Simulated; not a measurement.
# Calculated records

```cif
data_kbio3
_symmetry_space_group_name_H-M 'Pm-3m'
_symmetry_Int_Tables_number 221
_cell_length_a 4.2031
_cell_length_b 4.2031
_cell_length_c 4.2031
_cell_angle_alpha 90.000
_cell_angle_beta 90.000
_cell_angle_gamma 90.000
_cell_volume 74.25
loop_
_atom_site_label
_atom_site_type_symbol
_atom_site_symmetry_multiplicity
_atom_site_Wyckoff_symbol
_atom_site_fract_x
_atom_site_fract_y
_atom_site_fract_z
_atom_site_occupancy
K1 K 1 a 0.00000 0.00000 0.00000 1
Bi1 Bi 1 b 0.50000 0.50000 0.50000 1
O1 O 3 c 0.50000 0.50000 0.00000 1
_calc_subject 'KBiO3 (model cell, started as cubic perovskite with Bi in the octahedra): the cell at rest'
_calc_method 'DFT PBEsol, scalar-relativistic, plane waves, PAW; PAW set soft_1'
_calc_program 'unnamed code'
_calc_settings_of_one_run 'cutoff 420 eV, 8×8×8 k-mesh, Methfessel-Paxton occupations, smearing width 0.2 eV, PAW set soft 1'
_calc_cost '3 runs, 9.3 s in all on 4 threads of Arm Neoverse V2, shared host (the runs of this entry)'
_calc_notes 'The structure was built from a prototype and need not be the compound’s stable phase. Spin-orbit coupling is left out, which can matter for the heavy elements here. The PAW files were made for PBE and serve the other functionals too. The starting cell was built on a prototype and not taken from a measurement, so the phase need not exist.'
_calc_space_group_after_relaxation_within_0p01_a 'Pm-3m'
_calc_lattice_constant_a '4.203 Å'
_calc_lattice_constant_b '4.203 Å'
_calc_lattice_constant_c '4.203 Å'
_calc_volume_per_atom '14.9 Å³'
```

[Logs are printed without paths, hosts, clocks, repeated set-up lines and the standing remarks that a program may print on its own settings, such as how far it seeks lower states.]

[Hosts, paths, dates, database ids (printed as entryN), source tags and the programs' standing remarks are cut or masked in the printed files.]
